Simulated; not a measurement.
## PbO (honeycomb monolayer): band gap by G0W0 on PBE

Wanted: the gap of PbO (honeycomb monolayer) with a many-body correction, and the time that it takes.

Program: an electronic-structure code. Level of theory: PBE, then G0W0 on it, plane waves, PAW. Results are calculated unless marked as measured.

Most raw output is cut from this account.

In doubt: masses and optical values from hybrid runs of this build are listed as unsure (in some of the runs), which bears on the screening that GW takes from such a start.

**1. Set-up**

The cell holds 2 atoms: 1 Pb and 1 O. Its edges and angles: a = 3.292 Å, b = 3.292 Å, c = 28.000 Å, α = 90.0°, β = 90.0°, γ = 120.0°. Vacuum lies along c.

The start is a generated structure, not a measured one. Spin-orbit coupling is left out unless a step names it. The default PAW set here is soft_2. Its files were made with PBE. The Coulomb interaction is cut off across the vacuum.

**2. Relaxing the structure**

The structure is relaxed first.

This step: DFT, PBE, plane waves, PAW.

The input, input.yaml:

```yaml
crystal:
  lattice:
    - [3.2921299104, 0.0, 0.0]
    - [-1.6460649552, 2.851068135, 0.0]
    - [0.0, 0.0, 28.0]
  atoms:
    - { symbol: Pb, position: [0.3333333333, 0.6666666667, 0.4928571429] }
    - { symbol: O, position: [0.6666666667, 0.3333333333, 0.5071428571] }
  periodic: [true, true, false]
kpoints:
  mp_grid: { grid: [9, 9, 1] }
hamiltonian:
  xc: pbe
scf:
  occupations: { method: fermi_dirac, width: 0.02 }
relax:
  f_tol: 0.01
  max_steps: 100
  cell: {}
output:
  write_density: true
  write_potential: true
  elf: true
  volumetric_format: npy
```

Run with:

```bash
> dft run input.yaml --threads 4 --pin off --max-ram 13824MiB --backend cpu --events-out ev --progress --plain --runs-dir out
```

Elapsed: 17 s, on 4 threads of Arm Neoverse V1, shared host; peak memory 0.55 GiB; 62 s of CPU time.

Relaxation path:

| step | energy less that of the first step (eV) | largest force component (eV/Å) | volume (Å³) |
| --- | --- | --- | --- |
| 1 | 0.0000 | 6.8294 | 262.81 |
| 2 | -2.6591 | 3.5396 | 272.24 |
| 3 | -3.1892 | 0.7139 | 270.98 |
| 4 | -3.2992 | 0.1546 | 284.34 |
| 5 | -3.3386 | 0.1813 | 296.62 |
| 6 | -3.3498 | 0.0449 | 307.36 |
| 7 | -3.3498 | 0.0067 | 308.00 |
| 8* | -3.3827 | 0.0082 | 308.00 |
| 9 | -3.3857 | 0.0140 | 315.15 |
| 10 | -3.3854 | 0.0033 | 317.22 |
| 11* | -3.3881 | 0.0035 | 317.22 |

Relaxation steps marked * repeat the geometry before them on a plane-wave basis chosen anew for their cell, so energy and pressure can jump there.

Forces are held to the 6 operations that the run works with; a distortion that breaks them can't arise in this run.

| cell as run | before | after | change |
| --- | --- | --- | --- |
| a (Å) | 3.292 | 3.617 | +9.9 % |
| b (Å) | 3.292 | 3.617 | +9.9 % |

The atoms that moved most (Å, along periodic axes as changes of fractional coordinates times the final cell, across vacuum about the mean position):

| atom | dx | dy | dz | length |
| --- | --- | --- | --- | --- |
| Pb1 | 0.000 | 0.000 | -0.259 | 0.259 |
| O2 | 0.000 | 0.000 | 0.259 | 0.259 |

The relaxed structure:

```cif
data_structure
_symmetry_space_group_name_H-M 'P 1'
_symmetry_Int_Tables_number 1
_cell_length_a 3.6169
_cell_length_b 3.6169
_cell_length_c 28.0000
_cell_angle_alpha 90.000
_cell_angle_beta 90.000
_cell_angle_gamma 120.000
_cell_volume 317.22
loop_
_atom_site_label
_atom_site_type_symbol
_atom_site_fract_x
_atom_site_fract_y
_atom_site_fract_z
_atom_site_occupancy
Pb1 Pb 0.33333 0.66667 0.48359 1
O2 O 0.66667 0.33333 0.51641 1
```

The program's warnings for this run: xc potential rough in thin density.

**3. The PBE band structure**

Levels along a band path and on the mesh show where this functional puts the band edges.

The cell differs from the one that the last finished run ended in (c 28.000 → 25.000 Å).

The input, input.yaml:

```yaml
crystal:
  lattice:
    - [3.616875005, 0.0, 0.0]
    - [-1.8084375025, 3.1323056367, 0.0]
    - [0.0, 0.0, 25.0]
  atoms:
    - { symbol: Pb, position: [0.3333333333, 0.6666666667, 0.4816239087] }
    - { symbol: O, position: [0.6666666667, 0.3333333333, 0.5183760913] }
  periodic: [true, true, false]
kpoints:
  mp_grid: { grid: [6, 6, 1] }
  band_path:
    path:
      - [0, 0, 0]
      - [0.5, 0, 0]
      - [0.3333333333333, 0.3333333333333, 0]
      - [0, 0, 0]
    npoints: 10
hamiltonian:
  xc: pbe
scf:
  occupations: { method: fermi_dirac, width: 0.02 }
  n_extra_bands: 4
output:
  eigenvalues: true
  forces: true
  stress: true
  write_density: true
  write_potential: true
  elf: true
  volumetric_format: npy
```

The job ended after 2.6 s (4 threads; peak memory 0.49 GiB).

This step gave:

| Item | Value |
| --- | --- |
| filled bands | 10 |
| gap | 1.764 eV |
| valence top at | k = (0.200, 0.200, 0.000) |
| conduction bottom at | Γ |
| least direct gap | 2.235 eV |
| cell height | 25 Å |
| thickness between outer atoms | 0.9188 Å |
| ionisation potential (top face) | 7.109 eV |
| electron affinity (top face) | 5.345 eV |

Over mesh and path the gap is 1.764 eV, from k = (0.200, 0.200, 0.000) to k = Γ. The least direct gap found is 2.235 eV, at k = Γ. On the 6×6×1 mesh alone the same run gives 1.766 eV, so that mesh misses an edge of PBE: 1.766 − 1.764 = +0.002 eV. The program's warnings for this run: xc potential rough in thin density.

Electronic bands along the path, in eV, zero at the top of the highest nominally filled band:

| point | band 7 | band 8 | band 9 | band 10 | band 11 | band 12 | band 13 | band 14 |
| --- | --- | --- | --- | --- | --- | --- | --- | --- |
| Γ | -6.53 | -1.29 | -1.29 | -0.47 | 1.76 | 4.43 | 5.40 | 6.65 |
| halfway | -6.57 | -2.26 | -1.70 | -0.04 | 3.04 | 4.59 | 5.44 | 6.36 |
| M | -6.93 | -2.22 | -2.10 | -0.19 | 2.48 | 5.13 | 7.40 | 7.57 |
| halfway | -6.88 | -2.90 | -1.74 | -0.14 | 3.03 | 5.27 | 5.92 | 7.77 |
| K | -6.84 | -3.33 | -1.54 | -0.12 | 3.72 | 4.61 | 5.51 | 8.59 |
| halfway | -6.61 | -2.24 | -2.00 | 0.00 | 3.49 | 4.44 | 5.65 | 6.48 |
| Γ | -6.53 | -1.29 | -1.29 | -0.47 | 1.76 | 4.43 | 5.40 | 6.65 |

ELF in the ca plane at fractional y = 0.333, with atoms of O within 0.2 Å of it. It is the smooth field of the valence electrons, not physical close to the nuclei.

Values, 5 rows by 16 columns, each cell a mean:
```
0.00 0.00 0.00 0.00 0.00 0.03 0.14 0.23 0.62 0.53 0.10 0.00 0.00 0.00 0.00 0.00
0.00 0.00 0.00 0.00 0.00 0.01 0.03 0.38 0.66 0.75 0.18 0.01 0.00 0.00 0.00 0.00
0.00 0.00 0.00 0.00 0.00 0.03 0.13 0.24 0.65 0.56 0.11 0.01 0.00 0.00 0.00 0.00
0.00 0.00 0.00 0.00 0.01 0.15 0.45 0.38 0.21 0.10 0.01 0.00 0.00 0.00 0.00 0.00
0.00 0.00 0.00 0.00 0.01 0.16 0.47 0.39 0.19 0.08 0.01 0.00 0.00 0.00 0.00 0.00
```
Columns run along c (16.0 Å, from fractional 0.18 to 0.82 of the cell), rows up along a (3.6 Å). Atoms in or near the plane, at fractional coordinates: O at (0.52, 0.67).

Valence density in the ca plane at fractional y = 0.333, with atoms of O within 0.2 Å of it. It is the smooth field of the valence electrons, not physical close to the nuclei.

Ten steps, logarithmic in the rise over the least value, from '0' (0.0 e/Å³) to '9' (6.3 e/Å³), each cell a mean:
```
00000000000000000012234443100000000000000000
00000000000000000001246875210000000000000000
00000000000000000001258997310000000000000000
00000000000000000001247996310000000000000000
00000000000000000011235664200000000000000000
00000000000000000112333332100000000000000000
00000000000000000123443211000000000000000000
00000000000000000123444210000000000000000000
00000000000000000123343321000000000000000000
```
Columns run along c (16.0 Å, from fractional 0.18 to 0.82 of the cell), rows up along a (3.6 Å). Atoms in or near the plane, at fractional coordinates: O at (0.52, 0.67).

**4. The quasiparticle correction**

G0W0 replaces the xc potential by a self-energy built once from the orbitals of the start. Levels are corrected in the window of bands that the input names, at points of the mesh.

This step: G0W0 on PBE, plane waves, PAW.

input.yaml, the sections that differ from step 3:

```yaml
kpoints:
  mp_grid: { grid: [6, 6, 1] }
scf:
  occupations: { method: fixed }
  convergence: { dr2_threshold: 1.0e-10 }
gw:
  n_empty_bands: 376
  ecut_chi: 70.0
  qp_bands: [v2, c2]
  qp_kpoints: band_edges
  screening: { model: contour_deformation }
# crystal, hamiltonian: as in step 3
# output: removed
```

The job ended after 2.6 min (4 threads; peak memory 3.1 GiB).

Numbers from this step:

* bands summed: 386
* plane waves in the screening matrix: 413
* q-points in the mesh: 36
* G0W0 gap over the corrected points: 2.975 eV
* k of the valence top: 0.1667, 0.1667, 0
* k of the conduction bottom: 0, 0, 0
* starting gap on the mesh: 1.766 eV
* Z at the valence top: 0.6981
* Z at the conduction bottom: 0.8027
* least direct G0W0 gap over the corrected points: 3.473 eV

Over all 7 irreducible mesh points the G0W0 gap is 2.975 eV, from k = (0.167, 0.167, 0.000) to k = Γ. The PBE gap of this run on the mesh is 1.766 eV. The two states that bound the G0W0 gap lie that far apart at the start, so the correction of the gap is 2.975 − 1.766 = +1.209 eV.

Labels follow the order of the start: v1 is the top filled band, c1 the lowest empty one; levels that stay degenerate share a row, the window can cut a multiplet, doubted levels are not marked in this list, bands outside the window were not corrected, and the list may be a part of the corrected levels. Levels before and after the correction, in eV, zero at the valence-band top of each column:

|  | conduction bottom | valence top |
| --- | --- | --- |
| Kohn-Sham | 1.77 | 0.00 |
| G0W0 | 2.98 | 0.00 |

|  | level | occupation | energy (eV) |
| --- | --- | --- | --- |
| Kohn-Sham | Γ v2 | 2 | -1.288 |
| Kohn-Sham | Γ v1 | 2 | -0.468 |
| Kohn-Sham | Γ c1 | 0 | 1.766 |
| Kohn-Sham | Γ c2 | 0 | 4.431 |
| Kohn-Sham | (0.167 0.167 0) v2 | 2 | -2.001 |
| Kohn-Sham | (0.167 0.167 0) v1 | 2 | 0.000 |
| Kohn-Sham | (0.167 0.167 0) c1 | 0 | 3.490 |
| Kohn-Sham | (0.167 0.167 0) c2 | 0 | 4.439 |
| G0W0 | Γ v2 | 2 | -1.182 |
| G0W0 | Γ v1 | 2 | -0.497 |
| G0W0 | Γ c1 | 0 | 2.975 |
| G0W0 | Γ c2 | 0 | 5.140 |
| G0W0 | (0.167 0.167 0) v2 | 2 | -1.995 |
| G0W0 | (0.167 0.167 0) v1 | 2 | 0.000 |
| G0W0 | (0.167 0.167 0) c1 | 0 | 4.923 |
| G0W0 | (0.167 0.167 0) c2 | 0 | 5.920 |

The parts of the quasiparticle energy for the two states that bound the G0W0 gap, in eV on the run's own scale (QP = start + Σx + Σc − Vxc, with Σc at the quasiparticle energy):

| edge | k | band | start | Σx | Σc | Vxc | Z | QP |
| --- | --- | --- | --- | --- | --- | --- | --- | --- |
| valence top | (0.167, 0.167, 0.000) | 10 | −5.787 | −22.899 | 3.625 | −18.695 | 0.698 | −6.366 |
| conduction bottom | Γ | 11 | −4.021 | −6.195 | −2.350 | −9.175 | 0.803 | −3.390 |

**5. Spin-orbit coupling**

This run has two-component orbitals with spin-orbit coupling.

This step: DFT, PBE with spin-orbit coupling, plane waves, PAW.

input.yaml, the sections that differ from step 4:

```yaml
kpoints:
  mp_grid: { grid: [9, 9, 1] }
  band_path:
    path:
      - [0, 0, 0]
      - [0.5, 0, 0]
      - [0.3333333333333, 0.3333333333333, 0]
      - [0, 0, 0]
    npoints: 10
scf:
  occupations: { method: fixed }
  n_extra_bands: 8
magnetization:
  noncollinear: true
  spin_orbit: true
output:
  eigenvalues: true
  forces: true
  stress: true
  write_density: true
  write_potential: true
  elf: true
  volumetric_format: npy
# crystal, hamiltonian: as in step 4
# gw: removed
```

The job ended after 24 s (4 threads; peak memory 1.1 GiB; 90 s of CPU time).

This step gave:

```yaml
filled_bands: 20
gap: 1.723 eV
valence_top_at: k = (0.200, 0.200, 0.000)
conduction_bottom_at: Γ
least_direct_gap: 2.173 eV
cell_height: 25 Å
thickness_between_outer_atoms: 0.9188 Å
ionisation_potential_top_face: 7.096 eV
electron_affinity_top_face: 5.372 eV
```

Over mesh and path the gap is 1.723 eV, from k = (0.200, 0.200, 0.000) to k = Γ. The least direct gap found is 2.173 eV, at k = (0.050, 0.000, 0.000). On the 9×9×1 mesh alone the same run gives 1.734 eV, so that mesh misses an edge of PBE+SOC: 1.734 − 1.723 = +0.011 eV. PBE+SOC against PBE: 1.723 − 1.764 = −0.041 eV. The runs also differ in mesh (6×6×1 and 9×9×1), so how much of this comes from spin-orbit coupling alone is not known. The program's warnings for this run: xc potential rough in thin density.

**6. Side by side**

Each gap is the least one over the points named; times are wall times on shared hosts, not benchmarks. A G0W0 time includes the run's own self-consistent start. Rows marked * are further runs, not shown as steps, whose inputs differ from the G0W0 step on the same start in the columns given; solver thresholds can differ too.

| level | mesh | files, cutoff | bands summed, screening | points | gap (eV) | valence top | conduction bottom | least direct gap (eV) | time |
| --- | --- | --- | --- | --- | --- | --- | --- | --- | --- |
| PBE | 6×6×1 | soft_2 PAW, 420 eV | - | mesh and path | 1.764 | (0.200, 0.200, 0.000) | Γ | 2.235 | 2.6 s |
| PBE+SOC | 9×9×1 | soft_2 PAW, 420 eV | - | mesh and path | 1.723 | (0.200, 0.200, 0.000) | Γ | 2.173 | 24 s |
| G0W0@PBE* | 6×6×1 | soft_2 PAW, 420 eV | 71, 21 eV | all 7 irreducible mesh points | 3.231 | (0.333, 0.333, 0.000) | Γ | 3.855 | 12 s |
| G0W0@PBE* | 6×6×1 | soft_2 PAW, 420 eV | 185, 42 eV | all 7 irreducible mesh points | 3.001 | (0.167, 0.167, 0.000) | Γ | 3.537 | 39 s |
| G0W0@PBE | 6×6×1 | soft_2 PAW, 420 eV | 386, 70 eV | all 7 irreducible mesh points | 2.975 | (0.167, 0.167, 0.000) | Γ | 3.473 | 2.6 min |
| G0W0@PBE* | 6×6×1 | soft_2 PAW, 420 eV | 701, 105 eV | all 7 irreducible mesh points | 3.045 | (0.167, 0.167, 0.000) | Γ | 3.519 | 9.7 min |
| G0W0@PBE* | 9×9×1 | soft_2 PAW, 420 eV | 185, 42 eV | all 12 irreducible mesh points | 3.013 | (0.111, 0.222, 0.000) | Γ | 3.544 | 2.1 min |
| G0W0@PBE* | 3×3×1 | soft_2 PAW, 420 eV | 185, 42 eV | all 3 irreducible mesh points | 2.806 | (0.000, 0.333, 0.000) | Γ | 3.296 | 12 s |

**7. Outcome**

| Property | Result |
| --- | --- |
| PBE gap over mesh and path | 1.764 eV, from k = (0.200, 0.200, 0.000) to k = Γ |
| G0W0@PBE gap over all 7 irreducible mesh points | 2.975 eV, from k = (0.167, 0.167, 0.000) to k = Γ |
| PBE+SOC gap over mesh and path | 1.723 eV |
| GW settings | 6×6×1 mesh, 376 empty bands, screening to 70 eV |
| known limits | finite bands, screening cutoff and k mesh; no spin-orbit coupling in G0W0; screening cutoff under 40 eV in some runs; crude mesh |

Over all 7 irreducible mesh points the G0W0 gap is 2.975 eV, from k = (0.167, 0.167, 0.000) to k = Γ. The PBE gap of this run on the mesh is 1.766 eV. The two states that bound the G0W0 gap lie that far apart at the start, so the correction of the gap is 2.975 − 1.766 = +1.209 eV. The valence state moves by −6.366 − (−5.787) = −0.579 eV and the conduction state by −3.390 − (−4.021) = +0.631 eV, on the run's own scale; how far single levels stand from their limit in bands is not shown. Over mesh and path, PBE puts the valence top at k = (0.200, 0.200, 0.000), where no G0W0 correction was computed. The G0W0 gap over the whole zone is therefore not known from this run; at its settings it can only be equal to or under the 2.975 eV found, and no correction is carried over from another point. For the start itself the gap is 1.764 eV over mesh and path and 1.766 eV on the mesh of the G0W0 run. From 71 bands and 21 eV to 701 bands and 105 eV the gap moves by 3.045 − 3.231 = −0.186 eV (rung by rung 3.231, 3.001, 2.975, 3.045 eV); bands and screening cutoff rise together, so their parts are not told apart. The states that bound the gap change along the series, so no limit is drawn and it is not known. With the 9×9×1 mesh in place of the 6×6×1 mesh and all else as in the G0W0@PBE row with 185 bands, the gap differs by 3.013 − 3.001 = +0.012 eV, and that of the start by 1.772 − 1.766 = +0.006 eV; an edge lies at another k point, so this need not be the shift of one pair of states. With the 3×3×1 mesh in place of the 6×6×1 mesh and all else as in the G0W0@PBE row with 185 bands, the gap differs by 2.806 − 3.001 = −0.195 eV, and that of the start by 1.735 − 1.766 = −0.031 eV; an edge lies at another k point, so this need not be the shift of one pair of states. G0W0 on other starts in this series, not shown as steps and not all at these settings: 3.555 eV on HSE06 (6×6×1, soft_2 PAW, 185 bands, 42 eV). PBE+SOC against PBE: 1.723 − 1.764 = −0.041 eV. The runs also differ in mesh (6×6×1 and 9×9×1), so how much of this comes from spin-orbit coupling alone is not known. What spin-orbit coupling does to the G0W0 levels was not computed, so no sum with the G0W0 gap is formed. The G0W0 runs are scalar-relativistic. G0W0 is shown with one set of atomic data (soft_2 PAW), so the error from the files is not known here. A screening cutoff under 40 eV is crude: G0W0@PBE with 71 bands at 21 eV. The 3×3×1 mesh is crude for this cell: the images of its supercell lie only 11 Å apart.

[Paths, hosts, dates, memory and timing lines, banners, echoed tables and standing remarks are left out of the program output.]

[Logs are printed without paths, hosts, clocks, repeated set-up lines and the standing remarks that a program may print on its own settings, such as how far it seeks lower states.]

[Runs of the session that timed out or met a known fault of the program may be left out.]

[Cells called generated may have been cut or substituted from an entry of the Crystallography Open Database or the Materials Project.]

[Hosts, paths, dates, database ids (printed as entryN), source tags and the programs' standing remarks are cut or masked in the printed files.]
